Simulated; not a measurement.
# SrTe (001) on Nb(100): work function and capacitance, part 5 of 5

How does SrTe (001) on Nb(100) act as a gate dielectric or work-function layer?

Plane-wave DFT, PBEsol, built-in PAW.

So far, work function, upper face (eV): step 2 (the bare metal) 3.67; step 3 (12 atoms, units 1) 2.86; step 6 (14 atoms, units 2) 2.98; step 9 (16 atoms, units 3) 2.98; step 12 (20 atoms, units 5) 3.04.

**16. Varying the input: accuracy = "high"**

This step: plane-wave DFT, PBEsol, built-in PAW.

System of this step: 1 unit of SrTe (001) on Nb(100). The cell holds 12 atoms: 10 Nb, 1 Sr and 1 Te. Cell: a = 4.709 Å, b = 4.709 Å, c = 27.723 Å, α = 90.0°, β = 90.0°, γ = 90.0°. Regions: metal, 10 atoms (10 Nb); film, 2 atoms (1 Sr and 1 Te). Vacuum lies along c.

A run with a changed input: it repeats the earlier run at 0.1 V/Å, 1 unit with accuracy to high.

input.yaml reads:

```yaml
crystal:
  lattice:
    - [4.70933116, 0.0, 0.0]
    - [0.0, 4.70933116, 0.0]
    - [0.0, 0.0, 27.7233894266]
  atoms:
    - { symbol: Nb, position: [0.0, 0.0, 0.3246356303] }
    - { symbol: Nb, position: [0.5, 0.5, 0.3246356303] }
    - { symbol: Nb, position: [0.0, 0.5, 0.3837228267] }
    - { symbol: Nb, position: [0.5, 0.0, 0.3837228267] }
    - { symbol: Nb, position: [0.0, 0.0, 0.440075523] }
    - { symbol: Nb, position: [0.5, 0.5, 0.4401423124] }
    - { symbol: Nb, position: [0.0, 0.5, 0.5008126494] }
    - { symbol: Nb, position: [0.5, 0.0, 0.5008126494] }
    - { symbol: Nb, position: [0.0, 0.0, 0.5574613428] }
    - { symbol: Nb, position: [0.5, 0.5, 0.5442849331] }
    - { symbol: Sr, position: [0.5, 0.5, 0.6583074266] }
    - { symbol: Te, position: [0.0, 0.0, 0.6625402281] }
kpoints:
  mp_grid: { grid: [8, 8, 1] }
hamiltonian:
  xc: pbesol
scf:
  occupations: { method: fermi_dirac, width: 0.1 }
  convergence: { dr2_threshold: 1.0e-10 }
efield:
  axis: 3
  dipole_correction: true
  ramp_position: 0.97
  ramp_width: 0.06
  amplitude: 0.1
output:
  write_potential: true
  write_density: true
  volumetric_format: npy
accuracy: high
```

Run with:

```bash
dft run input.yaml --threads 4 --pin off --max-ram 12288MiB --backend cpu --events-out ev --progress --plain --runs-dir out
```

Numbers of over 12 decimals in the logs are rounded to 6 here.

What it wrote:

```text
[...]
Crystal: 12 atoms, lattice volume = 614.844 Å³
Basis set: ecut = 420 eV, 11997 PW (Γ)
Bands: 94, of which v1, the nominal top of the filled ones, is band 78 counted from 1 (77 counted from 0)
Symmetry: 8 space group operations
[...]
k-points: 15 of 64
[...]
SCF iter   1: F=—  HF=-55357.099341 eV  |F-HF|=—  |Δ(HF+E_count)|=         —  Δρ=5.49e-2  dr2=1.38e2  ethr=3.10e-3  p=0.155 e·Å  D=4.55e-2 V/Å  ΔV_dip=-1.26 eV  dr2_dipole=3.34e0  V_vac-E_F(+/−)=7.36/6.08 eV  ⟨swp⟩=10.5  Hψ=7421  notcnv=0
[...]
SCF iter  16: F=-55344.377825 eV  HF=-55344.377825 eV  |F-HF|=2.47e-10  |Δ(HF+E_count)|=    0.00e0  Δρ=6.00e-8  dr2=3.99e-11  ethr=1.00e-12  p=0.273 e·Å  D=8.05e-2 V/Å  ΔV_dip=-2.23 eV  dr2_dipole=2.24e-13  V_vac-E_F(+/−)=3.49/3.18 eV  ⟨swp⟩=18.9  Hψ=6040  notcnv=0
SCF 1 converged in 16 iterations: F = -55344.377825 eV  dr2 = 3.99e-11
[...]
SCF converged after 16 iterations
Free energy (F): -55344.377825 eV
[...]
Internal energy: -55343.968259 eV  (E = F + TS)
E sigma→0 (E₀):  -55344.173042 eV
Entropy (-TS):   -0.409566 eV (-34.131 meV/atom)
Fermi energy:    4.299968 eV
Dipole field:    D = 0.080489 V/Å  (p = 0.273487 e·Å, saw-weighted, corrected)
Work function:   not extracted (applied field tilts the vacuum); planar V_es + V_field profile in the machine report
[...]
--- Band table (eV; the first three rows and the last of 15) ---
  k-point 0: bands = [... 74 lower, 4.2506, 4.3646, 4.4527, 4.5424, 4.5424, 4.7192, 4.7192, 4.9553, ... 12 higher]
  k-point 1: bands = [... 74 lower, 4.1069, 4.1888, 4.4126, 4.4774, 4.5399, 4.6078, 4.6601, 4.9300, ... 12 higher]
  k-point 2: bands = [... 74 lower, 3.7098, 3.7811, 4.0095, 4.1762, 4.5516, 4.5854, 4.6776, 4.7080, ... 12 higher]
  k-point 14: bands = [... 74 lower, 3.8946, 3.8946, 3.8965, 3.9499, 4.5159, 4.6521, 4.6521, 5.0389, ... 12 higher]
```

Wall time 69 s (4 threads of Arm Neoverse V1, shared host); peak memory 2 GiB; 4.6 min of CPU time.

Numbers from this step:

```yaml
energy_at_zero_smearing: -55344.1730 eV
dipole_along_the_normal: 0.2735 e·Å
```

| quantity | this run | earlier run | difference |
| --- | --- | --- | --- |
| dipole along the normal (e·Å) | 0.2735 | 0.2735 | -1.3e-5 |

The dipole moves by under 0.5 % or 5e-5 e·Å.

**17. A changed input**

Another changed input: it repeats the earlier run at 0.1 V/Å, 1 unit with scf.occupations.width from 0.1 removed, scf.occupations.method from fermi_dirac to tetrahedron_uncorrected and accuracy to high.

Edit input.yaml of step 16 so:

```diff
@@ -23,3 +23,3 @@
 scf:
-  occupations: { method: fermi_dirac, width: 0.1 }
+  occupations: { method: tetrahedron_uncorrected }
   convergence: { dr2_threshold: 1.0e-10 }
```

What it wrote:

```text
band count auto-derived: 95 (N_el = 156.0; filled up to band 78; 94 by the electrons, moments and atoms)
[...]
Crystal: 12 atoms, lattice volume = 614.844 Å³
Basis set: ecut = 420 eV, 11997 PW (Γ)
Bands: 95, of which v1, the nominal top of the filled ones, is band 78 counted from 1 (77 counted from 0)
Symmetry: 8 space group operations
[...]
k-points: 15 of 64
[...]
SCF iter   1: F=—  HF=-55356.951877 eV  |F-HF|=—  |Δ(HF+E_count)|=         —  Δρ=5.50e-2  dr2=1.39e2  ethr=3.10e-3  p=0.155 e·Å  D=4.55e-2 V/Å  ΔV_dip=-1.26 eV  dr2_dipole=3.10e0  V_vac-E_F(+/−)=7.36/6.08 eV  ⟨swp⟩=10.2  Hψ=7159  notcnv=0  defer=28
[...]
SCF iter  49: F=-55344.151181 eV  HF=-55344.151181 eV  |F-HF|=1.31e-10  |Δ(HF+E_count)|=  5.82e-11  Δρ=4.58e-8  dr2=6.72e-11  ethr=1.00e-12  p=0.278 e·Å  D=8.18e-2 V/Å  ΔV_dip=-2.27 eV  dr2_dipole=1.79e-11  V_vac-E_F(+/−)=3.49/3.22 eV  ⟨swp⟩=18.7  Hψ=7056  notcnv=0
SCF 1 converged in 49 iterations: F = -55344.151181 eV  dr2 = 6.72e-11
[...]
SCF converged after 49 iterations
Stability not checked: this state was not tested for a lower state beside it, because the mixer in use, unlike msr1, does not test its closes by its own steps (another_mixer; see scf.mixing.algorithm and scf.lower_state_search)
Free energy (F): -55344.151181 eV
[...]
Internal energy: -55344.151170 eV  (E = F + TS)
E sigma→0 (E₀):  -55344.151181 eV
Entropy (-TS):   -0.000011 eV (-0.001 meV/atom)
Fermi energy:    4.290634 eV
Dipole field:    D = 0.081779 V/Å  (p = 0.277872 e·Å, saw-weighted, corrected)
Work function:   not extracted (applied field tilts the vacuum); planar V_es + V_field profile in the machine report
[...]
--- Band table (eV; the first three rows and the last of 15) ---
  k-point 0: bands = [... 74 lower, 4.2459, 4.3509, 4.4399, 4.5426, 4.5426, 4.7180, 4.7180, 4.9518, ... 13 higher]
  k-point 1: bands = [... 74 lower, 4.1062, 4.1875, 4.4156, 4.4713, 4.5244, 4.6005, 4.6578, 4.9201, ... 13 higher]
  k-point 2: bands = [... 74 lower, 3.7109, 3.7801, 4.0133, 4.1761, 4.5407, 4.5727, 4.6642, 4.6958, ... 13 higher]
  k-point 14: bands = [... 74 lower, 3.8859, 3.8875, 3.8875, 3.9465, 4.5147, 4.6458, 4.6458, 5.0303, ... 13 higher]
```

Wall time 2.2 min (4 threads); peak memory 2 GiB; 8.7 min of CPU time.

This step gave:

| Quantity | Value |
| --- | --- |
| dipole along the normal | 0.2779 e·Å |

| quantity | this run | earlier run | difference |
| --- | --- | --- | --- |
| dipole along the normal (e·Å) | 0.2779 | 0.2735 | 0.0044 |

It moves by +0.00437 e·Å.

**18. Summary of results**

```yaml
work_function_of_the_strained_metal: 3.67 eV
work_function_with_1_unit: 2.86 eV
work_function_with_2_units: 2.98 eV
work_function_with_3_units: 2.98 eV
work_function_with_5_units: 3.04 eV
```

What this shows: The thickest film changes the work function by -0.64 eV, to 3.04 eV; no ε of the film was obtained. The change is set by the first layers and then levels off. A fall is what compression of the metal's electron tail, or electrons passing from film to metal, would give. In some field runs the program warns of electrons in the vacuum, so the response of those films is left out. Film thickness counts from the metal's top layer to the film's top atom, and the fit includes the thinnest film, which has no interior. There is no dispersion term, so a weakly bound film may sit too far out, which weakens the change of the work function. The metal is strained by 0.91 % against its tabulated lattice to fit the film, and one registry was run.

[Logs are printed without paths, hosts, clocks, repeated set-up lines and the standing remarks that a program may print on its own settings, such as how far it seeks lower states.]

[Hosts, paths, dates, database ids (printed as entryN), source tags and the programs' standing remarks are cut or masked in the printed files.]

[Maps of the electrostatic potential energy from the program leave out the sawtooth potential of an applied field or a dipole correction, so their vacuum need not be flat; planar profiles and work functions include it.]
